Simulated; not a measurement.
**One crystal, many levels of theory: In2S3 (alpha (ferroelectric) quintuple layer)**

Aim: the gap of In2S3 (alpha (ferroelectric) quintuple layer) at several levels of theory on one structure, with the time that each takes.

Main program and level: unnamed code; density functionals, hybrids and G0W0, plane waves, PAW.

This is a report of a sequence of runs, with most program output left out.

In doubt: masses and optical values from hybrid runs of this build are listed as unsure (step 7), which bears on the screening that GW takes from such a start.

## (1) Starting point

The cell holds 5 atoms: 3 S and 2 In. Its edges and angles: a = 3.928 Å, b = 3.928 Å, c = 36.000 Å, α = 90.0°, β = 90.0°, γ = 120.0°. Vacuum lies along c.

The structure was relaxed with PBE. The runs that relaxed it are not among those shown. The default PAW set here is soft_2. Its files were made with PBE. The Coulomb interaction is cut off across the vacuum.

## (2) PBE on the 6×6×1 mesh

Levels along a band path and on the mesh show where this functional puts the band edges.

This step: DFT, PBE, plane waves, PAW.

input.yaml

```yaml
crystal:
  lattice:
    - [3.9280832381, 0.0, 0.0]
    - [-1.9640416191, 3.4018198724, 0.0]
    - [0.0, 0.0, 36.0]
  atoms:
    - { symbol: S, position: [0.0, 0.0, 0.5887208904] }
    - { symbol: In, position: [0.3333333333, 0.6666666667, 0.5569093653] }
    - { symbol: S, position: [0.3333333333, 0.6666666667, 0.489955579] }
    - { symbol: In, position: [0.6666666667, 0.3333333333, 0.4447571059] }
    - { symbol: S, position: [0.0, 0.0, 0.4112791096] }
  periodic: [true, true, false]
kpoints:
  mp_grid: { grid: [6, 6, 1] }
  band_path:
    path:
      - [0, 0, 0]
      - [0.5, 0, 0]
      - [0.3333333333333, 0.3333333333333, 0]
      - [0, 0, 0]
    npoints: 10
hamiltonian:
  xc: pbe
scf:
  occupations: { method: fermi_dirac, width: 0.02 }
  n_extra_bands: 5
output:
  eigenvalues: true
  forces: true
  stress: true
  write_density: true
  write_potential: true
  elf: true
  volumetric_format: npy
```

Run with:

```console
dft run input.yaml --threads 8 --pin off --max-ram 17510MiB --backend cpu --events-out ev --progress --plain --runs-dir out
```

Wall time 2.8 s (8 threads of Intel Xeon 6975P-C (Granite Rapids), shared host); peak memory 1.1 GiB.

Numbers from this step:

```yaml
filled_bands: 22
gap: 1.163 eV
valence_top_at: k = (0.000, 0.167, 0.000)
conduction_bottom_at: Γ
least_direct_gap: 1.239 eV
cell_height: 36 Å
thickness_between_outer_atoms: 6.388 Å
ionisation_potential_top_face: 5.628 eV
electron_affinity_top_face: 4.465 eV
```

Over mesh and path the gap is 1.163 eV, from k = (0.000, 0.167, 0.000) to k = Γ. The least direct gap found is 1.239 eV, at k = Γ.

## (3) PBE+SOC on the 6×6×1 mesh

This run has two-component orbitals with spin-orbit coupling.

This step: DFT, PBE with spin-orbit coupling, plane waves, PAW.

Edit input.yaml of step 2 so:

```diff
@@ -25,3 +25,6 @@
   occupations: { method: fermi_dirac, width: 0.02 }
-  n_extra_bands: 5
+  n_extra_bands: 10
+magnetization:
+  noncollinear: true
+  spin_orbit: true
 output:
```

Wall time 22 s (8 threads); peak memory 3.1 GiB.

This step gave:

- filled bands: 44
- gap: 1.162 eV
- valence top at: k = (0.000, 0.167, 0.000)
- conduction bottom at: Γ
- least direct gap: 1.213 eV
- cell height: 36 Å
- thickness between outer atoms: 6.388 Å
- ionisation potential (top face): 5.625 eV
- electron affinity (top face): 4.463 eV

Over mesh and path the gap is 1.162 eV, from k = (0.000, 0.167, 0.000) to k = Γ. The least direct gap found is 1.213 eV, at k = Γ. PBE+SOC against PBE: 1.162 − 1.163 = −0.001 eV, with the same mesh, set of files (read in its fully relativistic form for the spin-orbit run) and cutoff, and both edges at the same k points.

## (4) HSE06 on the 3×3×1 mesh

HSE06 mixes in a quarter of exact exchange at short range.

This step: DFT, HSE06, plane waves, PAW.

input.yaml

```yaml
crystal:
  lattice:
    - [3.9280832381, 0.0, 0.0]
    - [-1.9640416191, 3.4018198724, 0.0]
    - [0.0, 0.0, 36.0]
  atoms:
    - { symbol: S, position: [0.0, 0.0, 0.5887208904] }
    - { symbol: In, position: [0.3333333333, 0.6666666667, 0.5569093653] }
    - { symbol: S, position: [0.3333333333, 0.6666666667, 0.489955579] }
    - { symbol: In, position: [0.6666666667, 0.3333333333, 0.4447571059] }
    - { symbol: S, position: [0.0, 0.0, 0.4112791096] }
  periodic: [true, true, false]
kpoints:
  mp_grid: { grid: [3, 3, 1] }
  band_path:
    path:
      - [0.0, 0.0, 0.0]
      - [0.5, 0.0, 0.0]
      - [0.3333333333, 0.3333333333, 0.0]
      - [0.0, 0.1666666667, 0.0]
    npoints: 1
hamiltonian:
  xc: hse06
scf:
  occupations: { method: fixed }
  n_extra_bands: 5
  convergence: { dr2_threshold: 1.0e-10 }
output:
  eigenvalues: true
  write_density: true
  write_potential: true
  elf: true
  volumetric_format: npy
```

The job ended after 31 s (8 threads; peak memory 1.3 GiB; 3 min of CPU time).

Numbers from this step:

* gap: 2.019 eV
* valence top at: k = (0.000, 0.167, 0.000)
* conduction bottom at: Γ
* least direct gap: 2.077 eV
* ionisation potential (top face): 6.130 eV
* electron affinity (top face): 4.111 eV
* exact-exchange fraction: 0.25

Over mesh and listed points the gap is 2.019 eV, from k = (0.000, 0.167, 0.000) to k = Γ. The least direct gap found is 2.077 eV, at k = Γ. On the 3×3×1 mesh alone the same run gives 2.077 eV, so that mesh misses an edge of HSE06: 2.077 − 2.019 = +0.058 eV. HSE06 against PBE: 2.019 − 1.163 = +0.856 eV. The runs also differ in mesh (6×6×1 and 3×3×1), so how much of this comes from the functional alone is not known. The program's warnings for this run: xc potential rough in thin density.

## (5) PBE0 on the 3×3×1 mesh

PBE0 mixes in a quarter of exact exchange at all distances.

This step: DFT, PBE0, plane waves, PAW.

Edit input.yaml of step 4 so:

```diff
@@ -22,3 +22,3 @@
 hamiltonian:
-  xc: hse06
+  xc: pbe0
 scf:
@@ -26,3 +26,2 @@
   n_extra_bands: 5
-  convergence: { dr2_threshold: 1.0e-10 }
 output:
```

The job ended after 42 s (8 threads; peak memory 1.3 GiB; 3.3 min of CPU time).

This step gave:

```yaml
gap: 2.708 eV
valence_top_at: k = (0.000, 0.167, 0.000)
conduction_bottom_at: Γ
least_direct_gap: 2.775 eV
ionisation_potential_top_face: 6.483 eV
electron_affinity_top_face: 3.775 eV
exact_exchange_fraction: 0.25
```

Over mesh and listed points the gap is 2.708 eV, from k = (0.000, 0.167, 0.000) to k = Γ. The least direct gap found is 2.775 eV, at k = Γ. On the 3×3×1 mesh alone the same run gives 2.775 eV, so that mesh misses an edge of PBE0: 2.775 − 2.708 = +0.067 eV. PBE0 against HSE06: 2.708 − 2.019 = +0.689 eV, with the same mesh, files and cutoff, and both edges at the same k points. The program's warnings for this run: xc potential rough in thin density.

## (6) G0W0@PBE, 6×6×1 mesh, 572 empty bands, screening to 65 eV

G0W0 replaces the xc potential by a self-energy built once from the orbitals of the start. Levels are corrected in the window of bands that the input names, at points of the mesh.

This step: G0W0 on PBE, plane waves, PAW.

input.yaml

```yaml
crystal:
  lattice:
    - [3.9280832381, 0.0, 0.0]
    - [-1.9640416191, 3.4018198724, 0.0]
    - [0.0, 0.0, 36.0]
  atoms:
    - { symbol: S, position: [0.0, 0.0, 0.5887208904] }
    - { symbol: In, position: [0.3333333333, 0.6666666667, 0.5569093653] }
    - { symbol: S, position: [0.3333333333, 0.6666666667, 0.489955579] }
    - { symbol: In, position: [0.6666666667, 0.3333333333, 0.4447571059] }
    - { symbol: S, position: [0.0, 0.0, 0.4112791096] }
  periodic: [true, true, false]
kpoints:
  mp_grid: { grid: [6, 6, 1] }
hamiltonian:
  xc: pbe
scf:
  occupations: { method: fixed }
  convergence: { dr2_threshold: 1.0e-10 }
gw:
  n_empty_bands: 572
  ecut_chi: 65.0
  qp_bands: [v2, c2]
  qp_kpoints: band_edges
  screening: { model: contour_deformation }
```

Wall time 2.8 min (8 threads); peak memory 13 GiB.

Numbers from this step:

| Property | Result |
| --- | --- |
| bands summed | 594 |
| plane waves in the screening matrix | 605 |
| G0W0 gap over the corrected points | 2.320 eV |
| k of the valence top | 0, 0.1667, 0 |
| k of the conduction bottom | 0, 0, 0 |
| starting gap on the mesh | 1.163 eV |
| Z at the valence top | 0.7300 |
| Z at the conduction bottom | 0.7713 |
| least direct G0W0 gap over the corrected points | 2.390 eV |

Over all 7 irreducible mesh points the G0W0 gap is 2.320 eV, from k = (0.000, 0.167, 0.000) to k = Γ. The PBE gap of this run on the mesh is 1.163 eV. The two states that bound the G0W0 gap lie that far apart at the start, so the correction of the gap is 2.320 − 1.163 = +1.157 eV.

## (7) G0W0@HSE06, 6×6×1 mesh, 266 empty bands, screening to 39 eV

This step: G0W0 on HSE06, plane waves, PAW.

Edit input.yaml of step 6 so:

```diff
@@ -15,9 +15,8 @@
 hamiltonian:
-  xc: pbe
+  xc: hse06
 scf:
   occupations: { method: fixed }
-  convergence: { dr2_threshold: 1.0e-10 }
 gw:
-  n_empty_bands: 572
-  ecut_chi: 65.0
+  n_empty_bands: 266
+  ecut_chi: 39.0
   qp_bands: [v2, c2]
```

Run time: 4.8 min. Hardware: 8 threads; peak memory 7.6 GiB; 29 min of CPU time.

This step gave:

- bands summed: 288
- plane waves in the screening matrix: 217
- G0W0 gap over the corrected points: 2.734 eV
- k of the valence top: 0, 0.1667, 0
- k of the conduction bottom: 0, 0, 0
- starting gap on the mesh: 1.970 eV
- Z at the valence top: 0.7770
- Z at the conduction bottom: 0.8147
- least direct G0W0 gap over the corrected points: 2.779 eV

Over all 7 irreducible mesh points the G0W0 gap is 2.734 eV, from k = (0.000, 0.167, 0.000) to k = Γ. The HSE06 gap of this run on the mesh is 1.970 eV. The two states that bound the G0W0 gap lie that far apart at the start, so the correction of the gap is 2.734 − 1.970 = +0.764 eV. G0W0@HSE06 against G0W0@PBE with 288 bands (a further run, in the table below): 2.734 − 2.292 = +0.442 eV, with the same mesh, files and cutoffs, and both edges at the same k points.

## (8) The ladder

Each gap is the least one over the points named; times are wall times on shared hosts, not benchmarks. A G0W0 time includes the run's own self-consistent start. Runs with listed points see these and the mesh alone, so an edge that moves elsewhere is missed. Rows marked * are further runs, not shown as steps, whose inputs differ from the G0W0 step on the same start in the columns given; solver thresholds can differ too.

```
     level   mesh       files, cutoff  bands summed, screening                         points  gap (eV)            valence top  conduction bottom  least direct gap (eV)     time
       PBE  6×6×1  soft_2 PAW, 420 eV                        -                  mesh and path     1.163  (0.000, 0.167, 0.000)                  Γ                  1.239    2.8 s
   PBE+SOC  6×6×1  soft_2 PAW, 420 eV                        -                  mesh and path     1.162  (0.000, 0.167, 0.000)                  Γ                  1.213     22 s
     HSE06  3×3×1  soft_2 PAW, 420 eV                        -         mesh and listed points     2.019  (0.000, 0.167, 0.000)                  Γ                  2.077     31 s
      PBE0  3×3×1  soft_2 PAW, 420 eV                        -         mesh and listed points     2.708  (0.000, 0.167, 0.000)                  Γ                  2.775     42 s
 G0W0@PBE*  6×6×1  soft_2 PAW, 420 eV             116, 19.5 eV  all 7 irreducible mesh points     2.379  (0.000, 0.167, 0.000)                  Γ                  2.455     17 s
 G0W0@PBE*  6×6×1  soft_2 PAW, 420 eV               288, 39 eV  all 7 irreducible mesh points     2.292  (0.000, 0.167, 0.000)                  Γ                  2.367     74 s
  G0W0@PBE  6×6×1  soft_2 PAW, 420 eV               594, 65 eV  all 7 irreducible mesh points     2.320  (0.000, 0.167, 0.000)                  Γ                  2.390  2.8 min
 G0W0@PBE*  6×6×1  soft_2 PAW, 420 eV            1073, 97.5 eV  all 7 irreducible mesh points     2.353  (0.000, 0.167, 0.000)                  Γ                  2.420   14 min
 G0W0@PBE*  3×3×1  soft_2 PAW, 420 eV               288, 39 eV  all 3 irreducible mesh points     2.025  (0.000, 0.333, 0.000)                  Γ                  2.039     15 s
G0W0@HSE06  6×6×1  soft_2 PAW, 420 eV               288, 39 eV  all 7 irreducible mesh points     2.734  (0.000, 0.167, 0.000)                  Γ                  2.779  4.8 min
```

## (9) What came out

- PBE, over mesh and path: 1.163 eV
- PBE+SOC, over mesh and path: 1.162 eV
- HSE06, over mesh and listed points: 2.019 eV
- PBE0, over mesh and listed points: 2.708 eV
- G0W0@PBE (594 bands, 6×6×1), over all 7 irreducible mesh points: 2.320 eV
- G0W0@HSE06, over all 7 irreducible mesh points: 2.734 eV
- known limits: finite bands, screening cutoff and k mesh; no spin-orbit coupling in G0W0; d shells not analysed; screening cutoff under 40 eV in some runs; crude mesh

**Reading.** The rows run from 1.162 eV (PBE+SOC) to 2.734 eV (G0W0@HSE06). They differ in mesh, bands and screening cutoff of G0W0 and the points over which the gap was sought as well as in level, so only pairs that share these are like for like. PBE+SOC against PBE: 1.162 − 1.163 = −0.001 eV, with the same mesh, set of files (read in its fully relativistic form for the spin-orbit run) and cutoff, and both edges at the same k points. PBE0 against HSE06: 2.708 − 2.019 = +0.689 eV, with the same mesh, files and cutoff, and both edges at the same k points. G0W0@HSE06 against G0W0@PBE with 288 bands: 2.734 − 2.292 = +0.442 eV, with the same mesh, files and cutoffs, and both edges at the same k points. G0W0@PBE (594 bands, 6×6×1) moves the gap of its own start on the mesh by 2.320 − 1.163 = +1.157 eV, between the same two levels. Both edges that PBE shows over mesh and path lie at k points where levels were corrected. Levels at other points were not corrected, so a lower G0W0 gap elsewhere in the zone is not ruled out. G0W0@HSE06 moves the gap of its own start on the mesh by 2.734 − 1.970 = +0.764 eV, between the same two levels. Both edges that HSE06 shows over mesh and listed points lie at k points where levels were corrected. Levels at other points were not corrected, so a lower G0W0 gap elsewhere in the zone is not ruled out. What spin-orbit coupling does to the G0W0 levels was not computed, so no sum with the G0W0 gap is formed. For G0W0@PBE: from 116 bands and 19.5 eV to 1073 bands and 97.5 eV the gap moves by 2.353 − 2.379 = −0.026 eV (rung by rung 2.379, 2.292, 2.320, 2.353 eV); bands and screening cutoff rise together, so their parts are not told apart. A line in one over the bands through the two highest rungs gives 2.353 + (2.353 − 2.320) × 594 / (1073 − 594) = 2.394 eV, and through the pair below 2.320 + (2.320 − 2.292) × 288 / (594 − 288) = 2.346 eV. The two differ by 0.048 eV, not under the 0.030 eV asked, so the law does not hold well over these rungs and the limit is not known. The other G0W0 rows are shown at one basis each (288 bands), so their distance from the limit is not known here. With the 3×3×1 mesh in place of the 6×6×1 mesh and all else as in the G0W0@PBE row with 288 bands, the gap differs by 2.025 − 2.292 = −0.267 eV, and that of the start by 1.227 − 1.163 = +0.064 eV; an edge lies at another k point, so this need not be the shift of one pair of states. The G0W0 runs are scalar-relativistic. One-shot GW is known to converge slowly in bands for compounds with shallow d shells. The cell holds In; the filling of the d shell and its place against the gap were not analysed here. G0W0 is shown with one set of atomic data (soft_2 PAW), so the error from the files is not known here. A screening cutoff under 40 eV is crude: G0W0@HSE06 with 288 bands at 39 eV, G0W0@PBE with 116 bands at 19.5 eV and G0W0@PBE with 288 bands at 39 eV. The 3×3×1 mesh is crude for this cell: the images of its supercell lie only 12 Å apart.

[Paths, hosts, dates, memory and timing lines, banners, echoed tables and standing remarks are left out of the program output.]

[Logs are printed without paths, hosts, clocks, repeated set-up lines and the standing remarks that a program may print on its own settings, such as how far it seeks lower states.]

[Runs of the session that timed out or met a known fault of the program may be left out.]

[Cells called generated may have been cut or substituted from an entry of the Crystallography Open Database or the Materials Project.]

[Hosts, paths, dates, database ids (printed as entryN), source tags and the programs' standing remarks are cut or masked in the printed files.]
